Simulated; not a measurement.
**WSSe/WSSe (bilayer of trigonal-prismatic sheets): the gap up the ladder of methods**

Which level of theory is worth its cost for the gap of WSSe/WSSe (bilayer of trigonal-prismatic sheets)?

Program: an electronic-structure code. Level of theory: density functionals, hybrids and G0W0, plane waves, PAW. Results are calculated unless marked as measured.

## 1. The starting structure

The cell holds 6 atoms: 2 W, 2 S and 2 Se. Cell: a = 3.221 Å, b = 3.221 Å, c = 42.000 Å, α = 90.0°, β = 90.0°, γ = 120.0°. Regions: layer 1 (WSSe), 3 atoms (1 W, 1 S and 1 Se); layer 2 (WSSe), 3 atoms (1 W, 1 S and 1 Se). Vacuum lies along c.

The structure was relaxed with PBE-D3(BJ). At the settings of the band run the largest force is still 0.13 eV/Å. The runs that relaxed it are not among those shown. Spin-orbit coupling is left out unless a step names it. The Coulomb interaction is cut off across the vacuum.

## 2. PBE on the 9×9×1 mesh

The cheap functional maps the bands first; the places of the edges decide which points the dearer methods must see.

This step: DFT, PBE, plane waves, PAW; PAW set soft_1.

The input, input.yaml:

```yaml
crystal:
  lattice:
    - [3.2206150645, 0.0, 0.0]
    - [-1.6103075322, 2.7891344616, 0.0]
    - [0.0, 0.0, 42.0]
  atoms:
    - { symbol: W, position: [0.3333333333, 0.6666666667, 0.4291221731] }
    - { symbol: S, position: [0.6666666667, 0.3333333333, 0.465782049] }
    - { symbol: Se, position: [0.6666666667, 0.3333333333, 0.3882257129] }
    - { symbol: W, position: [0.0, 0.0, 0.5708609256] }
    - { symbol: S, position: [0.3333333333, 0.6666666667, 0.534226794] }
    - { symbol: Se, position: [0.3333333333, 0.6666666667, 0.6117742871] }
  periodic: [true, true, false]
kpoints:
  mp_grid: { grid: [9, 9, 1] }
  band_path:
    path:
      - [0, 0, 0]
      - [0.5, 0, 0]
      - [0.3333333333333, 0.3333333333333, 0]
      - [0, 0, 0]
    npoints: 10
hamiltonian:
  xc: pbe
  pseudopotentials: { kind: paw, paw: { folder: soft_1 } }
scf:
  occupations: { method: fermi_dirac, width: 0.02 }
  n_extra_bands: 6
output:
  eigenvalues: true
  forces: true
  stress: true
  write_density: true
  write_potential: true
  elf: true
  volumetric_format: npy
```

Run with:

```console
> dft run input.yaml --threads 4 --pin off --max-ram 17510MiB --backend cpu --events-out ev --progress --plain --runs-dir out
```

Numbers of over 12 decimals in the logs are rounded to 6 here.

The program printed:

```text
scf.n_extra_bands = 6 over 36 filled bands (N_el = 72.0): the run solves 42 bands
Engine: dft, aarch64-unknown-linux-gnu
Pseudopotentials: kind: paw
Pseudopotential: W, paw, valence charge 14, recommended cutoff 420 eV (normal), soft_1/W.paw
Pseudopotential: S, paw, valence charge 6, recommended cutoff 420 eV (normal), soft_1/S.paw
Pseudopotential: Se, paw, valence charge 16, recommended cutoff 420 eV (normal), soft_1/Se.paw
Functional definition: PBE
  parameter kappa = 0.804
  parameter beta = 0.066725
  exchange = pbe_x(kappa = kappa, mu = beta*pi^2/3)
  correlation = pbe_c(beta = beta)
Crystal: 6 atoms, lattice volume = 377.275 Å³
Basis set: ecut = 420 eV, 7485 PW (Γ), exchange–correlation on 48×48×576 points (8 copies of the dense FFT grid, shifted against one another)
Bands: 42, of which v1, the nominal top of the filled ones, is band 36 counted from 1 (35 counted from 0)
Symmetry: 6 space group operations
Space group: P3m1 (ITA 156), of the structure as read, at distance tolerance 7.2e-5 Å
k-points: 12 of 81 (time reversal used)
Non-local potential: W, projectors of the file, l = 0: 3, l = 1: 2, l = 2: 2, l = 3: 1
Non-local potential: S, projectors of the file, l = 0: 2, l = 1: 2, l = 2: 1
Non-local potential: Se, projectors of the file, l = 0: 2, l = 1: 2, l = 2: 3, l = 3: 1
PAW form: soft (Blöchl's): semilocal exchange-correlation on the pseudo side does not see the compensation charge
PAW one-centre angular grid: W, 590 points (default); XC on 64 Gauss nodes
PAW one-centre angular grid: S, 110 points (default); XC on 64 Gauss nodes
PAW one-centre angular grid: Se, 590 points (default); XC on 64 Gauss nodes
Initial density: superposition of atomic densities (neutral atoms: chi_scale 0, normalization atom)
Initial wavefunctions: pseudopotential atomic-orbital guess
Functional: x = pbe(κ = 0.804, μ = 0.219515), c = pbe(β = 0.066725)
SCF iter   1: F=—  HF=-33518.884906 eV  |F-HF|=—  |Δ(HF+E_count)|=         —  Δρ=2.21e-2  dr2=3.00e0  ethr=3.10e-3  ⟨swp⟩=15.2  Hψ=3264  notcnv=0
preconditioner: auto → Resta (q_TF=auto, 2.070 Å⁻¹)  ε∞=2.9  [insulator: Δε(μ)=1.211 eV  Ē_g=8.426 eV  σ=0.020 eV  W_gap=1.00  n_scr=26 (ndim 8)  ℏωp=11.5 eV  f_vac=0.685  D(μ)=0.00/eV (n_scr^D=0)  ε∞_Penn≈2.9  vacuum switching on, ρ_ref=5.1e-3 e/Å³]
SCF iter   2: F=—  HF=-33518.323230 eV  |F-HF|=—  |Δ(HF+E_count)|=   5.62e-1  Δρ=1.11e-2  dr2=1.41e0  ethr=3.10e-3  ⟨swp⟩=4.2  Hψ=1014  notcnv=0  defer=16
SCF iter   3: F=—  HF=-33518.262745 eV  |F-HF|=—  |Δ(HF+E_count)|=   6.05e-2  Δρ=7.05e-3  dr2=1.21e0  ethr=1.96e-3  ⟨swp⟩=4.4  Hψ=968  notcnv=0  defer=21
SCF iter   4: F=—  HF=-33518.149280 eV  |F-HF|=—  |Δ(HF+E_count)|=   1.13e-1  Δρ=2.51e-3  dr2=2.74e-2  ethr=1.68e-3  ⟨swp⟩=3.2  Hψ=850  notcnv=0  defer=19
SCF iter   5: F=—  HF=-33518.159029 eV  |F-HF|=—  |Δ(HF+E_count)|=   9.75e-3  Δρ=1.79e-3  dr2=1.21e-2  ethr=3.81e-5  ⟨swp⟩=4.1  Hψ=1266  notcnv=0  defer=19
SCF iter   6: F=—  HF=-33518.156988 eV  |F-HF|=—  |Δ(HF+E_count)|=   2.04e-3  Δρ=4.82e-4  dr2=1.15e-3  ethr=1.67e-5  ⟨swp⟩=3.2  Hψ=961  notcnv=0  defer=19
SCF iter   7: F=—  HF=-33518.157166 eV  |F-HF|=—  |Δ(HF+E_count)|=   1.79e-4  Δρ=2.14e-4  dr2=5.02e-4  ethr=1.60e-6  ⟨swp⟩=3.4  Hψ=1056  notcnv=0  defer=19
SCF iter   8: F=—  HF=-33518.157161 eV  |F-HF|=—  |Δ(HF+E_count)|=   5.91e-6  Δρ=1.40e-4  dr2=1.29e-4  ethr=6.97e-7  ⟨swp⟩=2.9  Hψ=752  notcnv=0  defer=19
SCF iter   9: F=—  HF=-33518.157161 eV  |F-HF|=—  |Δ(HF+E_count)|=   9.01e-7  Δρ=7.31e-5  dr2=2.14e-5  ethr=1.79e-7  ⟨swp⟩=3.2  Hψ=1112  notcnv=0  defer=19
SCF iter  10: F=—  HF=-33518.157189 eV  |F-HF|=—  |Δ(HF+E_count)|=   2.77e-5  Δρ=2.73e-5  dr2=2.92e-6  ethr=2.97e-8  ⟨swp⟩=3.1  Hψ=1101  notcnv=0  defer=19
SCF iter  11: F=—  HF=-33518.157189 eV  |F-HF|=—  |Δ(HF+E_count)|=   2.53e-7  Δρ=9.50e-6  dr2=1.07e-6  ethr=4.05e-9  ⟨swp⟩=3.8  Hψ=1206  notcnv=0  defer=19
SCF iter  12: F=-33518.157189 eV  HF=-33518.157189 eV  |F-HF|=2.67e-8  |Δ(HF+E_count)|=   7.70e-8  Δρ=3.13e-6  dr2=4.68e-8  ethr=1.39e-10  ⟨swp⟩=27.2  Hψ=6020  notcnv=0
SCF 1 converged in 12 iterations: F = -33518.157189 eV  dr2 = 4.68e-8
[...]
NSCF: frozen V_eff on 31 k-points
WARN: The input density's exchange-correlation potential varies sharply where the density is thin. Do not read a vacuum level from v_tot or v_xc, or from such a field of the output density. On a cell that repeats whose density bears no net charge and no dipole along the vacuum's axis use v_es (v_loc + v_h of the components); under efield.dipole_correction with no amplitude use v_es + v_field, which holds any external [...]
SCF converged after 12 iterations
Free energy (F): -33518.157189 eV
Harris-Foulkes:  -33518.157189 eV  (|F-HF|=2.67e-8)
Internal energy: -33518.157189 eV  (E = F + TS)
E sigma→0 (E₀):  -33518.157189 eV
Fermi energy:    -3.868942 eV
--- Per-component energies (eV) ---
  E_band       = -2258.239427
  E_kinetic    = 1279.399800
  E_local      = -334162.573883  (includes V_loc(G=0)·N_el)
  E_nonlocal   = -690.133796
  E_hartree    = 166422.481453
  E_xc         = -884.950931
  E_vxc        = -811.116287  (∫ρ·V_xc dr)
  E_paw        = -22632.096136  (= ΣΔE_a)
  E_vpaw       = -718.746793  (= ΣTr[D̂ρ^β])
  E_aug_tail   = -0.000431  (compensation charges beyond the density's cutoff)
  E_ewald      = 157149.716735
  E_smearing   = -0.000000  (= −TS)
  E_closure    = -0.000000  (closes the sum)
  Σ components = -33518.157189   (vs F -33518.157189, Δ=0.00e0)
--- Forces (eV/Å), atoms counted from 1 ---
  atom   1  W      0.00000000     0.00000000    -0.08207980
  atom   2  S      0.00000000    -0.00000000    -0.02317824
  atom   3  Se    -0.00000000    -0.00000000    -0.12725743
  atom   4  W      0.00000000     0.00000000     0.08319370
  atom   5  S     -0.00000000    -0.00000000     0.02246517
  atom   6  Se     0.00000000    -0.00000000     0.12686444
  max |Σ_I F_I| component: 7.86e-6 eV/Å
--- 2D stress c σ (N/m, compression-positive) ---
        4.278510      -0.000000       0.000000
       -0.000000       4.278510       0.000000
        0.000000       0.000000       0.000000
  P = ½ c Tr σ = 4.2785 N/m
--- Band table (eV; the first three rows and the last of 12) ---
  k-point 0: bands = [... 32 lower, -6.2036, -6.2036, -5.4937, -4.3972, -2.1566, -2.1566, -2.0006, -2.0006, ... 2 higher]
  k-point 1: bands = [... 32 lower, -6.3781, -6.2624, -5.5086, -4.7461, -2.5093, -2.4092, -2.2272, -2.1800, ... 2 higher]
  k-point 2: bands = [... 32 lower, -6.6091, -6.5418, -5.8211, -5.5703, -3.1092, -2.8211, -2.5188, -2.3473, ... 2 higher]
  k-point 11: bands = [... 32 lower, -7.4866, -7.3248, -5.0783, -4.9809, -3.2631, -3.1771, -2.0624, -1.9859, ... 2 higher]
```

Elapsed: 15 s, on 4 threads of Arm Neoverse V1, shared host; peak memory 0.9 GiB; 59 s of CPU time.

This step gave:

* filled bands: 36
* gap: 1.024 eV
* valence top at: Γ
* conduction bottom at: k = (0.167, 0.167, 0.000)
* least direct gap: 1.718 eV
* cell height: 42 Å
* thickness between outer atoms: 9.389 Å
* ionisation potential (top face): 4.443 eV
* electron affinity (top face): 3.418 eV

The gap is indirect, with the least direct gap 0.69 eV higher.

## 3. PBE+SOC on the 9×9×1 mesh

Spin-orbit coupling can split or shift the edges; a non-collinear run measures by how much.

This step: DFT, PBE with spin-orbit coupling, plane waves, PAW; PAW set soft_1.

input.yaml: that of step 2 with these lines changed.

```diff
@@ -17,13 +17,16 @@
     path:
-      - [0, 0, 0]
-      - [0.5, 0, 0]
-      - [0.3333333333333, 0.3333333333333, 0]
-      - [0, 0, 0]
-    npoints: 10
+      - [0.0, 0.0, 0.0]
+      - [0.5, 0.0, 0.0]
+      - [0.3333333333, 0.3333333333, 0.0]
+      - [0.1666666667, 0.1666666667, 0.0]
+    npoints: 1
 hamiltonian:
   xc: pbe
-  pseudopotentials: { kind: paw, paw: { folder: soft_1 } }
+  pseudopotentials: { kind: paw_fr, paw: { folder: soft_1 } }
 scf:
   occupations: { method: fermi_dirac, width: 0.02 }
-  n_extra_bands: 6
+  n_extra_bands: 12
+magnetization:
+  noncollinear: true
+  spin_orbit: true
 output:
@@ -32,5 +35 @@
   stress: true
-  write_density: true
-  write_potential: true
-  elf: true
-  volumetric_format: npy
```

The program printed:

```text
[...]
non-collinear run that drives no moment, with spin-orbit: no starting moment large enough to seed its density (crystal.atoms[].spin), no starting occupations that ask for one, no magnetisation constraint and no magnetic field, so the semilocal B_xc is pinned to zero
Crystal: 6 atoms, lattice volume = 377.275 Å³
Basis set: ecut = 420 eV, 7485 PW (Γ), exchange–correlation on 48×48×576 points (8 copies of the dense FFT grid, shifted against one another)
Bands: 84, of which v1, the nominal top of the filled ones, is band 72 counted from 1 (71 counted from 0)
Symmetry: 6 space group operations + 6 with time reversal
[...]
k-points: 12 of 81 (time reversal used)
Projection manifold: j_resolved (fully-relativistic pseudo-atomic orbitals)
[...]
atom   2  S      0.00000000     0.00000000    -0.02065964
  atom   3  Se    -0.00000000    -0.00000000    -0.13730818
  atom   4  W     -0.00000000     0.00000000     0.07532733
  atom   5  S     -0.00000000     0.00000000     0.01988487
  atom   6  Se     0.00000000    -0.00000000     0.13716065
  max |Σ_I F_I| component: 3.46e-5 eV/Å
--- 2D stress c σ (N/m, compression-positive) ---
        4.257880      -0.000000       0.000000
        0.000000       4.257880       0.000000
        0.000000       0.000000       0.000000
  P = ½ c Tr σ = 4.2579 N/m
--- Band table (eV; the first three rows and the last of 12) ---
  k-point 0: bands = [... 68 lower, -5.4200, -5.4200, -4.3738, -4.3738, -2.2141, -2.2141, -2.1496, -2.1496, ... 8 higher]
  k-point 1: bands = [... 68 lower, -5.4632, -5.4551, -4.7289, -4.7212, -2.5572, -2.5274, -2.4379, -2.4091, ... 8 higher]
  k-point 2: bands = [... 68 lower, -5.7984, -5.7718, -5.5611, -5.5283, -3.1620, -3.1135, -2.8219, -2.7784, ... 8 higher]
  k-point 11: bands = [... 68 lower, -5.2809, -5.1826, -4.8481, -4.7502, -3.3033, -3.2655, -3.2140, -3.1777, ... 8 higher]
[key lines of the parts left out:]
SCF converged after 12 iterations
Magnetization: |M| = 0.0000 μB,  M = (+0.0000, +0.0000, +0.0000) μB
Free energy (F): -33567.730097 eV
Fermi energy:    -3.895422 eV
```

It took 66 s on 4 threads; peak memory 2.6 GiB; 4.3 min of CPU time.

Numbers from this step:

```
gap                             : 0.9110 eV
valence top at                  : Γ
conduction bottom at            : k = (0.167, 0.167, 0.000)
least direct gap                : 1.447 eV
cell height                     : 42 Å
thickness between outer atoms   : 9.389 Å
ionisation potential (top face) : 4.419 eV
electron affinity (top face)    : 3.508 eV
```

The gap stands −0.11 eV against PBE.

## 4. HSE06 on the 6×6×1 mesh

The screened hybrid is the usual rung above semilocal functionals: a quarter of exact exchange, cut off beyond a few ångström.

This step: DFT, HSE06, plane waves, PAW; PAW set soft_1.

input.yaml: that of step 3 with these lines changed.

```diff
@@ -14,3 +14,3 @@
 kpoints:
-  mp_grid: { grid: [9, 9, 1] }
+  mp_grid: { grid: [6, 6, 1] }
   band_path:
@@ -23,13 +23,12 @@
 hamiltonian:
-  xc: pbe
-  pseudopotentials: { kind: paw_fr, paw: { folder: soft_1 } }
+  xc: hse06
+  pseudopotentials: { kind: paw, paw: { folder: soft_1 } }
 scf:
-  occupations: { method: fermi_dirac, width: 0.02 }
-  n_extra_bands: 12
-magnetization:
-  noncollinear: true
-  spin_orbit: true
+  occupations: { method: fixed }
+  n_extra_bands: 6
 output:
   eigenvalues: true
-  forces: true
-  stress: true
+  write_density: true
+  write_potential: true
+  elf: true
+  volumetric_format: npy
```

The program printed:

```text
[...]
davidson cushion auto → on  (no smearing: the cushion is to keep the highest requested band from converging to the state above it; pin scf.eigensolver.cushion to override)
Crystal: 6 atoms, lattice volume = 377.275 Å³
Basis set: ecut = 420 eV, 7485 PW (Γ)
Bands: 42, of which v1, the nominal top of the filled ones, is band 36 counted from 1 (35 counted from 0)
[... 1 set-up line as in the run before ...]
[...]
k-points: 7 of 36 (time reversal used)
[...]
k-point 0: bands = [... 32 lower, -6.7664, -6.7664, -5.9437, -4.7790, -1.8549, -1.8549, -1.6889, -1.6889, ... 2 higher]
  k-point 1: bands = [... 32 lower, -7.2037, -7.0070, -6.0916, -5.6004, -2.7011, -2.4760, -2.1186, -1.9525, ... 2 higher]
  k-point 2: bands = [... 32 lower, -6.9672, -6.8644, -6.8620, -6.6631, -2.6408, -2.3654, -2.3648, -2.2267, ... 2 higher]
  k-point 6: bands = [... 32 lower, -8.2758, -8.1129, -5.4666, -5.3696, -3.1595, -3.0754, -1.7353, -1.6563, ... 2 higher]
  the weakly bound empty levels are not read free of the cell's end (exact_exchange)
[key lines of the parts left out:]
Free energy (F): -33524.031467 eV
Fermi energy:    -4.778957 eV
```

Wall time 2.3 min (4 threads); peak memory 5.9 GiB; 8.8 min of CPU time.

This step gave:

```
gap                             : 1.560 eV
valence top at                  : Γ
conduction bottom at            : k = (0.167, 0.167, 0.000)
least direct gap                : 2.210 eV
ionisation potential (top face) : 4.824 eV
electron affinity (top face)    : 3.264 eV
```

The gap stands +0.54 eV against PBE.

## 5. G0W0@PBE, 6×6×1 mesh, 556 empty bands, screening to 75 eV, PAW set soft_1 files

Now the one-shot GW correction: screening in the RPA, then the self-energy of the levels asked for. This step takes PAW set soft_1 files.

This step: G0W0 on PBE, plane waves, PAW; PAW set soft_1.

input.yaml: that of step 4 with these lines changed.

```diff
@@ -15,11 +15,4 @@
   mp_grid: { grid: [6, 6, 1] }
-  band_path:
-    path:
-      - [0.0, 0.0, 0.0]
-      - [0.5, 0.0, 0.0]
-      - [0.3333333333, 0.3333333333, 0.0]
-      - [0.1666666667, 0.1666666667, 0.0]
-    npoints: 1
 hamiltonian:
-  xc: hse06
+  xc: pbe
   pseudopotentials: { kind: paw, paw: { folder: soft_1 } }
@@ -27,8 +20,8 @@
   occupations: { method: fixed }
-  n_extra_bands: 6
-output:
-  eigenvalues: true
-  write_density: true
-  write_potential: true
-  elf: true
-  volumetric_format: npy
+  convergence: { dr2_threshold: 1.0e-10 }
+gw:
+  n_empty_bands: 556
+  ecut_chi: 75.0
+  qp_bands: [v2, c2]
+  qp_kpoints: band_edges
+  screening: { model: contour_deformation }
```

The program printed:

```text
[...]
Crystal: 6 atoms, lattice volume = 377.275 Å³
Basis set: ecut = 420 eV, 7485 PW (Γ)
Bands: 44, of which v1, the nominal top of the filled ones, is band 36 counted from 1 (35 counted from 0)
[... 1 set-up line as in the run before ...]
[...]
k-points: 7 of 36 (time reversal used)
[...]
1    38     -2.7054   -13.2466    -3.6669   -17.3872  0.7477    -2.2259    -2.2317  root
[...]
6    35     -5.0767   -18.6268     0.6012   -17.9090  0.7423    -5.1936    -5.1933  root
     6    36     -4.9797   -18.6628     0.5994   -17.9511  0.7423    -5.0922    -5.0920  root
     6    37     -3.2627   -15.6392    -3.6472   -19.7969  0.7395    -2.7462    -2.7522  root
     6    38     -3.1771   -15.6251    -3.6429   -19.7789  0.7396    -2.6603    -2.6662  root
[key lines of the parts left out:]
SCF converged after 17 iterations
Free energy (F): -33518.154008 eV
Fermi energy:    -4.398136 eV
```

The job ended after 11 min (4 threads; peak memory 7 GiB; 43 min of CPU time).

This step gave:

```
bands summed                                 : 592
plane waves in the screening matrix          : 539
G0W0 gap on the mesh                         : 1.498 eV
k of the valence top                         : 0, 0, 0
k of the conduction bottom                   : 0.1667, 0.1667, 0
starting gap on the mesh                     : 1.026 eV
least direct G0W0 gap on the computed points : 2.340 eV
```

The gap on the mesh goes from 1.03 eV to 1.50 eV, a correction of +0.47 eV. Between the two edge states, bare exchange in place of the xc potential would open the gap by 4.68 eV, and correlation takes back 4.20 eV.

## 6. All levels together

Times are wall times on 4 threads of Arm Neoverse V1, shared host, good to a factor of about two. G0W0 rows are gaps on the mesh, lowered by the amount that the mesh misses the start's edges, a rough step that assumes the same correction there, and left as they are where G0W0 moved an edge. Each GW time includes its own self-consistent start, and the row with a band path holds that path's cost.

```csv
level,mesh,"empty bands, cutoff",gap (eV),least direct gap (eV),time
PBE,9×9×1,-,1.02,1.72,15 s
PBE+SOC,9×9×1,-,0.91,1.45,66 s
HSE06,6×6×1,-,1.56,2.21,2.3 min
G0W0@PBE,6×6×1,"556, 75 eV",1.50,-,11 min
```

## 7. Summary of results

| Property | Result |
| --- | --- |
| PBE | 1.02 eV |
| PBE+SOC | 0.91 eV |
| HSE06 | 1.56 eV |
| G0W0@PBE | 1.50 eV (592 bands) |
| how G0W0 is read | gap on the mesh, lowered by the amount that the mesh misses the start's edges, a rough step that assumes the same correction there |
| known limits | not at the basis limit; coarse mesh for a sheet; no spin-orbit coupling |

**Reading.** The lowest rung within 0.25 eV of G0W0@PBE is HSE06 (1.56 eV). Of the functionals, HSE06 lies nearest G0W0@PBE (+0.06 eV), at 0.21 times its time. Spin-orbit coupling changes the PBE gap by −0.11 eV; only rows marked SOC hold it. Bands and cutoff are finite, so the gap is not at the basis limit. The miss can reach some tenths of an eV and take either sign; the mesh is an error of its own. The mesh in the plane is coarse for a sheet; gap and any exciton binding can still move on denser ones.

[Paths, hosts, dates, memory and timing lines, banners, echoed tables and standing remarks are left out of the program output.]

[Logs are printed without paths, hosts, clocks, repeated set-up lines and the standing remarks that a program may print on its own settings, such as how far it seeks lower states.]

[Runs of the session that timed out or met a known fault of the program may be left out.]

[Cells called generated may have been cut or substituted from an entry of the Crystallography Open Database or the Materials Project.]

[Hosts, paths, dates, database ids (printed as entryN), source tags and the programs' standing remarks are cut or masked in the printed files.]
